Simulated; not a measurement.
# C on Cu(110): change of the work function, part 2 of 4

Wanted: Δφ(θ) for C/Cu(110), starting from the hollow site.

Plane-wave DFT, PBE, built-in PAW.

So far, work function, upper face (eV): step 2 (the clean slab) 4.43.

### Step 3. Adsorbate added, k-mesh 4×4×1, coverage 0.111 ML

System of this step: Cu36C (C/Cu(110)). The cell holds 37 atoms: 36 Cu and 1 C. Cell: a = 10.830 Å, b = 7.658 Å, c = 22.395 Å, α = 90.0°, β = 90.0°, γ = 90.0°. Vacuum lies along c.

The clean slab as it ended is repeated in the plane and the adsorbate is set on one face; the cell's size fixes the coverage, and the k-mesh shrinks with it to keep the sampling density about even. Adsorbate and upper layers relax, since the dipole depends on the height.

input.yaml reads:

```yaml
crystal:
  lattice:
    - [10.83, 0.0, 0.0]
    - [0.0, 7.6579664403, 0.0]
    - [0.0, 0.0, 22.3950408482]
  atoms:
    - { symbol: Cu, position: [0.1666666667, 0.1666666667, 0.4018746856] }
    - { symbol: Cu, position: [0.0, 0.0, 0.45886622] }
    - { symbol: Cu, position: [0.1666666667, 0.1666666667, 0.5192531579] }
    - { symbol: Cu, position: [0.0, 0.0, 0.5713336687] }
    - { symbol: Cu, position: [0.1666666667, 0.5, 0.4018746856] }
    - { symbol: Cu, position: [0.0, 0.3333333333, 0.45886622] }
    - { symbol: Cu, position: [0.1666666667, 0.5, 0.5192531579] }
    - { symbol: Cu, position: [0.0, 0.3333333333, 0.5713336687] }
    - { symbol: Cu, position: [0.1666666667, 0.8333333333, 0.4018746856] }
    - { symbol: Cu, position: [0.0, 0.6666666667, 0.45886622] }
    - { symbol: Cu, position: [0.1666666667, 0.8333333333, 0.5192531579] }
    - { symbol: Cu, position: [0.0, 0.6666666667, 0.5713336687] }
    - { symbol: Cu, position: [0.5, 0.1666666667, 0.4018746856] }
    - { symbol: Cu, position: [0.3333333333, 0.0, 0.45886622] }
    - { symbol: Cu, position: [0.5, 0.1666666667, 0.5192531579] }
    - { symbol: Cu, position: [0.3333333333, 0.0, 0.5713336687] }
    - { symbol: Cu, position: [0.5, 0.5, 0.4018746856] }
    - { symbol: Cu, position: [0.3333333333, 0.3333333333, 0.45886622] }
    - { symbol: Cu, position: [0.5, 0.5, 0.5192531579] }
    - { symbol: Cu, position: [0.3333333333, 0.3333333333, 0.5713336687] }
    - { symbol: Cu, position: [0.5, 0.8333333333, 0.4018746856] }
    - { symbol: Cu, position: [0.3333333333, 0.6666666667, 0.45886622] }
    - { symbol: Cu, position: [0.5, 0.8333333333, 0.5192531579] }
    - { symbol: Cu, position: [0.3333333333, 0.6666666667, 0.5713336687] }
    - { symbol: Cu, position: [0.8333333333, 0.1666666667, 0.4018746856] }
    - { symbol: Cu, position: [0.6666666667, 0.0, 0.45886622] }
    - { symbol: Cu, position: [0.8333333333, 0.1666666667, 0.5192531579] }
    - { symbol: Cu, position: [0.6666666667, 0.0, 0.5713336687] }
    - { symbol: Cu, position: [0.8333333333, 0.5, 0.4018746856] }
    - { symbol: Cu, position: [0.6666666667, 0.3333333333, 0.45886622] }
    - { symbol: Cu, position: [0.8333333333, 0.5, 0.5192531579] }
    - { symbol: Cu, position: [0.6666666667, 0.3333333333, 0.5713336687] }
    - { symbol: Cu, position: [0.8333333333, 0.8333333333, 0.4018746856] }
    - { symbol: Cu, position: [0.6666666667, 0.6666666667, 0.45886622] }
    - { symbol: Cu, position: [0.8333333333, 0.8333333333, 0.5192531579] }
    - { symbol: Cu, position: [0.6666666667, 0.6666666667, 0.5713336687] }
    - { symbol: C, position: [0.1666666667, 0.1666666667, 0.5981253144] }
kpoints:
  mp_grid: { grid: [4, 4, 1] }
hamiltonian:
  xc: pbe
scf:
  occupations: { method: fermi_dirac, width: 0.1 }
  convergence: { dr2_threshold: 1.0e-08 }
efield:
  axis: 3
  dipole_correction: true
  ramp_position: 0.97
  ramp_width: 0.06
relax:
  f_tol: 0.02
  max_steps: 60
  constraints:
    - { sites: [0, 1, 4, 5, 8, 9, 12, 13, 16, 17, 20, 21, 24, 25, 28, 29, 32, 33] }
output:
  write_potential: true
  write_density: true
  volumetric_format: npy
```

The run is started by

```bash
> dft run input.yaml --threads 8 --pin off --max-ram 16384MiB --backend cpu --events-out ev --progress --plain --runs-dir out
```

Numbers of over 12 decimals in the logs are rounded to 6 here.

The program printed:

```text
[...]
Crystal: 37 atoms, lattice volume = 1857.350 Å³
Basis set: ecut = 420 eV, 36319 PW (Γ), exchange–correlation on 150×108×300 points (8 copies of the dense FFT grid, shifted against one another)
Bands: 413, of which v1, the nominal top of the filled ones, is band 344 counted from 1 (343 counted from 0)
Symmetry: 4 space group operations
[...]
k-points: 9 of 16
[...]
SCF iter   1: F=—  HF=-238737.772445 eV  |F-HF|=—  |Δ(HF+E_count)|=         —  Δρ=2.37e-3  dr2=3.38e-1  ethr=1.77e-3  p=-0.149 e·Å  D=-1.45e-2 V/Å  ΔV_dip=0.32 eV  dr2_dipole=5.93e-4  V_vac-E_F(+/−)=4.62/4.29 eV  ⟨swp⟩=11.2  Hψ=19318  notcnv=0  defer=126
[...]
SCF iter  13: F=-238737.773213 eV  HF=-238737.773213 eV  |F-HF|=4.64e-8  |Δ(HF+E_count)|=   1.21e-7  Δρ=7.94e-7  dr2=8.07e-9  ethr=1.45e-12  p=-0.144 e·Å  D=-1.40e-2 V/Å  ΔV_dip=0.31 eV  dr2_dipole=2.76e-11  V_vac-E_F(+/−)=4.65/4.33 eV  ⟨swp⟩=8.6  Hψ=23053  notcnv=0
SCF 1 converged in 13 iterations: F = -238737.773213 eV  dr2 = 8.07e-9
[...]
relax step   1: F+E_penalty+E_count = -238737.77321274 eV  Δ(F+E_penalty+E_count) = +0.000e0 eV  max|allowed force component| = 2.303e0 eV/Å  Δτ_max = 0.0000 Å  (13 SCF iters, accepted)
[...]
SCF iter  12: F=-238738.068210 eV  HF=-238738.068210 eV  |F-HF|=4.85e-8  |Δ(HF+E_count)|=   1.30e-7  Δρ=5.86e-7  dr2=4.66e-9  ethr=1.45e-12  p=-0.142 e·Å  D=-1.38e-2 V/Å  ΔV_dip=0.31 eV  dr2_dipole=1.09e-12  V_vac-E_F(+/−)=4.63/4.32 eV  ⟨swp⟩=8.2  Hψ=22472  notcnv=0
SCF 2 converged in 12 iterations: F = -238738.068210 eV  dr2 = 4.66e-9
[...]
relax step   2: F+E_penalty+E_count = -238738.06820986 eV  Δ(F+E_penalty+E_count) = -2.950e-1 eV  max|allowed force component| = 1.857e0 eV/Å  Δτ_max = 0.0830 Å  (12 SCF iters, accepted)
SCF iter   1: F=—  HF=-238738.897956 eV  |F-HF|=—  |Δ(HF+E_count)|=         —  Δρ=9.50e-3  dr2=1.12e0  ethr=1.29e-3  p=-0.142 e·Å  D=-1.38e-2 V/Å  ΔV_dip=0.31 eV  dr2_dipole=2.58e-3  V_vac-E_F(+/−)=4.62/4.31 eV  ⟨swp⟩=5.3  Hψ=11922  notcnv=0  defer=290
[...]
SCF iter  14: F=-238738.610294 eV  HF=-238738.610294 eV  |F-HF|=3.82e-8  |Δ(HF+E_count)|=   1.46e-7  Δρ=7.79e-7  dr2=9.60e-9  ethr=1.45e-12  p=-0.137 e·Å  D=-1.33e-2 V/Å  ΔV_dip=0.30 eV  dr2_dipole=1.84e-11  V_vac-E_F(+/−)=4.61/4.31 eV  ⟨swp⟩=7.0  Hψ=23931  notcnv=0
SCF 3 converged in 14 iterations: F = -238738.610294 eV  dr2 = 9.60e-9
relax step   3: F+E_penalty+E_count = -238738.61029384 eV  Δ(F+E_penalty+E_count) = -5.421e-1 eV  max|allowed force component| = 2.357e-1 eV/Å  Δτ_max = 0.1943 Å  (14 SCF iters, accepted)
[...]
relax step   4: F+E_penalty+E_count = -238738.54846481 eV  Δ(F+E_penalty+E_count) = +6.183e-2 eV  max|allowed force component| = 4.766e-1 eV/Å  Δτ_max = 0.2000 Å  (15 SCF iters, rejected (line search))
[...]
relax step   5: F+E_penalty+E_count = -238738.69506109 eV  Δ(F+E_penalty+E_count) = -8.477e-2 eV  max|allowed force component| = 7.761e-2 eV/Å  Δτ_max = 0.0964 Å  (13 SCF iters, accepted)
SCF iter   1: F=—  HF=-238738.699810 eV  |F-HF|=—  |Δ(HF+E_count)|=         —  Δρ=7.78e-4  dr2=5.51e-3  ethr=1.16e-5  p=-0.141 e·Å  D=-1.37e-2 V/Å  ΔV_dip=0.31 eV  dr2_dipole=4.16e-7  V_vac-E_F(+/−)=4.62/4.31 eV  ⟨swp⟩=3.0  Hψ=7667  notcnv=0  defer=404
[...]
SCF iter  10: F=-238738.696880 eV  HF=-238738.696880 eV  |F-HF|=6.62e-8  |Δ(HF+E_count)|=   3.64e-9  Δρ=4.41e-7  dr2=3.48e-9  ethr=1.45e-12  p=-0.142 e·Å  D=-1.38e-2 V/Å  ΔV_dip=0.31 eV  dr2_dipole=3.05e-10  V_vac-E_F(+/−)=4.62/4.31 eV  ⟨swp⟩=8.1  Hψ=22821  notcnv=0
SCF 6 converged in 10 iterations: F = -238738.696880 eV  dr2 = 3.48e-9
relax step   6: F+E_penalty+E_count = -238738.69688039 eV  Δ(F+E_penalty+E_count) = -1.819e-3 eV  max|allowed force component| = 1.678e-2 eV/Å  Δτ_max = 0.0189 Å  (10 SCF iters, accepted)
NSCF: frozen V_eff on 9 k-points
the band table was solved once a step of the walk had ended and its energy, with any forces and stress, was formed, with the checks that follow a solve (15740 applications of the Hamiltonian). They found nothing against the state; the energy, forces and stress were not computed again (output.eigenvalues in the input reference)
WARN: The output density's exchange-correlation potential varies sharply where the density is thin. Do not read a vacuum level from v_tot or v_xc, or from such a field of the output density. On a cell that repeats whose density bears no net charge and no dipole along the vacuum's axis use v_es (v_loc + v_h of the components); under efield.dipole_correction with no amplitude use v_es + v_field, which holds any externa [...]
SCF converged after 10 iterations
Free energy (F): -238738.696880 eV
[...]
Internal energy: -238738.255601 eV  (E = F + TS)
E sigma→0 (E₀):  -238738.476241 eV
Entropy (-TS):   -0.441280 eV (-11.926 meV/atom)
Fermi energy:    0.496304 eV
Dipole field:    D = -0.013820 V/Å  (p = -0.141848 e·Å, saw-weighted, corrected)
Work function:   Φ+ = 4.6190 eV   Φ− = 4.3095 eV
[...]
--- Forces (eV/Å), atoms counted from 1 ---
  atom   1  Cu     0.00000000     0.00000000    -0.30471430
  atom   2  Cu    -0.29593614    -0.13332469    -0.39191909
  atom   3  Cu     0.00000000     0.00000000    -0.01140068
  atom   4  Cu    -0.00041567     0.00100036    -0.00189498
  atom   5  Cu     0.00000000     0.00344376     0.31867457
  atom   6  Cu    -0.29593614     0.13332469    -0.39191909
  atom   7  Cu     0.00000000    -0.00274441     0.00031886
  atom   8  Cu    -0.00041567    -0.00100036    -0.00189498
  atom   9  Cu     0.00000000    -0.00344376     0.31867457
  atom  10  Cu    -0.24362280     0.00000000    -0.47162002
  atom  11  Cu     0.00000000     0.00274441     0.00031886
  atom  12  Cu     0.00534983     0.00000000     0.00477702
  atom  13  Cu     0.05688715     0.00000000     0.51200395
  atom  14  Cu     0.29593614    -0.13332469    -0.39191909
  atom  15  Cu     0.00494985     0.00000000    -0.01018385
  atom  16  Cu     0.00041567     0.00100036    -0.00189498
  atom  17  Cu     0.03448116     0.02813323     0.48044331
  atom  18  Cu     0.29593614     0.13332469    -0.39191909
  atom  19  Cu    -0.00189064    -0.00298644    -0.00177764
  atom  20  Cu     0.00041567    -0.00100036    -0.00189498
  atom  21  Cu     0.03448116    -0.02813323     0.48044331
  atom  22  Cu     0.24362280     0.00000000    -0.47162002
  atom  23  Cu    -0.00189064     0.00298644    -0.00177764
  atom  24  Cu    -0.00534983     0.00000000     0.00477702
  atom  25  Cu    -0.05688715     0.00000000     0.51200395
  atom  26  Cu     0.00000000     0.01602135    -0.25300442
  atom  27  Cu    -0.00494985     0.00000000    -0.01018385
  atom  28  Cu     0.00000000    -0.00004797     0.00406697
  atom  29  Cu    -0.03448116     0.02813323     0.48044331
  atom  30  Cu     0.00000000    -0.01602135    -0.25300442
  atom  31  Cu     0.00189064    -0.00298644    -0.00177764
  atom  32  Cu     0.00000000     0.00004797     0.00406697
  atom  33  Cu    -0.03448116    -0.02813323     0.48044331
  atom  34  Cu     0.00000000     0.00000000    -0.25233751
  atom  35  Cu     0.00189064     0.00298644    -0.00177764
  atom  36  Cu     0.00000000     0.00000000     0.00226566
  atom  37  C      0.00000000     0.00000000     0.01677945
  max |Σ_I F_I| component: 6.52e-5 eV/Å
--- Band table (eV; the first three rows and the last of 9) ---
  k-point 0: bands = [... 340 lower, -0.2971, 0.0327, 0.1283, 0.1876, 0.4592, 0.6373, 0.7244, 0.9191, ... 65 higher]
  k-point 1: bands = [... 340 lower, -0.1136, -0.0714, 0.1005, 0.3381, 0.5455, 0.6364, 0.9335, 1.1107, ... 65 higher]
  k-point 2: bands = [... 340 lower, 0.4507, 0.5111, 0.5534, 0.5723, 0.6653, 0.7914, 0.8431, 0.9663, ... 65 higher]
  k-point 8: bands = [... 340 lower, 0.5402, 0.5775, 0.5885, 0.6843, 0.6883, 0.7660, 0.7778, 0.8219, ... 65 higher]
--- Relaxed structure (6 steps of the walk, 5 accepted, 0 SCFs on fresh bases) ---
  F+E_penalty+E_count = -238738.69688039 eV   max|allowed force component| = 1.678e-2 eV/Å
  atoms:
    - { symbol: Cu, position: [0.166667, 0.166667, 0.4018746856] }
    - { symbol: Cu, position: [1.6666659794015235e-11, 1.6666659794015235e-11, 0.45886622] }
    - { symbol: Cu, position: [0.166667, 0.166667, 0.506650] }
    - { symbol: Cu, position: [0.027100, 0.00282896, 0.576916] }
    - { symbol: Cu, position: [0.166667, 0.500000, 0.4018746856] }
    - { symbol: Cu, position: [1.6666659794015235e-11, 0.333333, 0.45886622] }
    - { symbol: Cu, position: [0.166667, 0.506218, 0.514478] }
    - { symbol: Cu, position: [0.027100, 0.330504, 0.576916] }
    - { symbol: Cu, position: [0.166667, 0.833333, 0.4018746856] }
    - { symbol: Cu, position: [1.6666659794015235e-11, 0.666667, 0.45886622] }
    - { symbol: Cu, position: [0.166667, 0.827115, 0.514478] }
    - { symbol: Cu, position: [0.00543934, 0.666667, 0.571730] }
    - { symbol: Cu, position: [0.500000, 0.166667, 0.4018746856] }
    - { symbol: Cu, position: [0.333333, 1.6666659794015235e-11, 0.45886622] }
    - { symbol: Cu, position: [0.490737, 0.166667, 0.523295] }
    - { symbol: Cu, position: [0.306233, 0.00282896, 0.576916] }
    - { symbol: Cu, position: [0.500000, 0.500000, 0.4018746856] }
    - { symbol: Cu, position: [0.333333, 0.333333, 0.45886622] }
    - { symbol: Cu, position: [0.493036, 0.495797, 0.522079] }
    - { symbol: Cu, position: [0.306233, 0.330504, 0.576916] }
    - { symbol: Cu, position: [0.500000, 0.833333, 0.4018746856] }
    - { symbol: Cu, position: [0.333333, 0.666667, 0.45886622] }
    - { symbol: Cu, position: [0.493036, 0.837536, 0.522079] }
    - { symbol: Cu, position: [0.327894, 0.666667, 0.571730] }
    - { symbol: Cu, position: [0.833333, 0.166667, 0.4018746856] }
    - { symbol: Cu, position: [0.666667, 1.6666659794015235e-11, 0.45886622] }
    - { symbol: Cu, position: [0.842596, 0.166667, 0.523295] }
    - { symbol: Cu, position: [0.666667, 0.000692413, 0.569483] }
    - { symbol: Cu, position: [0.833333, 0.500000, 0.4018746856] }
    - { symbol: Cu, position: [0.666667, 0.333333, 0.45886622] }
    - { symbol: Cu, position: [0.840297, 0.495797, 0.522079] }
    - { symbol: Cu, position: [0.666667, 0.332641, 0.569483] }
    - { symbol: Cu, position: [0.833333, 0.833333, 0.4018746856] }
    - { symbol: Cu, position: [0.666667, 0.666667, 0.45886622] }
    - { symbol: Cu, position: [0.840297, 0.837536, 0.522079] }
    - { symbol: Cu, position: [0.666667, 0.666667, 0.569057] }
    - { symbol: C, position: [0.166667, 0.166667, 0.593682] }
```

Run time: 7.9 min. Hardware: 8 threads of Intel Xeon 6975P-C (Granite Rapids), shared host; peak memory 12 GiB.

Relaxation path:

```csv
step,energy less that of the first step (eV),largest force component (eV/Å)
1,0.0000,2.3034
2,-0.2950,1.8574
3,-0.8371,0.2357
4,-0.7753,0.4766
5,-0.9218,0.0776
6,-0.9237,0.0168
```

Relaxation step 4 was tried and not accepted.

Forces are held to the 4 operations that the run works with; a distortion that breaks them can't arise in this run.

The atoms that moved most (Å):

```csv
atom,dx,dy,dz,length
Cu4,0.293,0.022,0.125,0.320
Cu8,0.293,-0.022,0.125,0.320
Cu16,-0.293,0.022,0.125,0.320
Cu20,-0.293,-0.022,0.125,0.320
Cu3,0.000,0.000,-0.282,0.282
Cu27,0.100,0.000,0.091,0.135
Cu15,-0.100,0.000,0.091,0.135
Cu7,0.000,0.048,-0.107,0.117
```

Final coordinates:

```xyz
37
Lattice="10.8300 0.0000 0.0000 0.0000 7.6580 0.0000 0.0000 0.0000 22.3950" Properties=species:S:1:pos:R:3
Cu    1.8050    1.2763    9.0000
Cu    0.0000    0.0000   10.2763
Cu    1.8050    1.2763   11.3464
Cu    0.2935    0.0217   12.9201
Cu    1.8050    3.8290    9.0000
Cu    0.0000    2.5527   10.2763
Cu    1.8050    3.8766   11.5218
Cu    0.2935    2.5310   12.9201
Cu    1.8050    6.3816    9.0000
Cu    0.0000    5.1053   10.2763
Cu    1.8050    6.3340   11.5218
Cu    0.0589    5.1053   12.8039
Cu    5.4150    1.2763    9.0000
Cu    3.6100    0.0000   10.2763
Cu    5.3147    1.2763   11.7192
Cu    3.3165    0.0217   12.9201
Cu    5.4150    3.8290    9.0000
Cu    3.6100    2.5527   10.2763
Cu    5.3396    3.7968   11.6920
Cu    3.3165    2.5310   12.9201
Cu    5.4150    6.3816    9.0000
Cu    3.6100    5.1053   10.2763
Cu    5.3396    6.4138   11.6920
Cu    3.5511    5.1053   12.8039
Cu    9.0250    1.2763    9.0000
Cu    7.2200    0.0000   10.2763
Cu    9.1253    1.2763   11.7192
Cu    7.2200    0.0053   12.7536
Cu    9.0250    3.8290    9.0000
Cu    7.2200    2.5527   10.2763
Cu    9.1004    3.7968   11.6920
Cu    7.2200    2.5474   12.7536
Cu    9.0250    6.3816    9.0000
Cu    7.2200    5.1053   10.2763
Cu    9.1004    6.4138   11.6920
Cu    7.2200    5.1053   12.7441
C     1.8050    1.2763   13.2955
```

Numbers from this step:

| Property | Result |
| --- | --- |
| energy at zero smearing | -238738.4762 eV |
| work function, upper face | 4.619 eV |
| work function, lower face | 4.309 eV |
| dipole along the normal | -0.1418 e·Å |
| step between the vacuum levels | 0.3095 eV |

Running mean over 1.276 Å of the planar mean; the ramp of the sawtooth is left out. The electron's electrostatic potential energy less the Fermi level by z:

z (Å), electron's electrostatic potential energy less the Fermi level (eV) and a bar from the least value:
```
        3       4.31 #############################
        4       4.31 #############################
        5       4.31 #############################
        6       4.29 #############################
        7       4.07 #############################
        8       0.89 ######################
        9      -7.51 ####
       10      -8.68 #
       11      -8.21 ##
       12      -9.21 
       13      -7.50 ####
       14       1.89 ########################
       15       4.43 ##############################
       16       4.60 ##############################
       17       4.62 ##############################
       18       4.62 ##############################
       19       4.62 ##############################
```

The relaxation took 6 steps and lowered the energy by 0.92 eV; the largest force on the free atoms ends at 0.017 eV/Å.

The covered face has 4.62 eV, +0.19 eV against the clean one; the bare back face has moved by -0.12 eV, a measure of how thin the slab is.

(Continued in part 3 of 4.)

[Logs are printed without paths, hosts, clocks, repeated set-up lines and the standing remarks that a program may print on its own settings, such as how far it seeks lower states.]

[Hosts, paths, dates, database ids (printed as entryN), source tags and the programs' standing remarks are cut or masked in the printed files.]

[Maps of the electrostatic potential energy from the program leave out the sawtooth potential of an applied field or a dipole correction, so their vacuum need not be flat; planar profiles and work functions include it.]
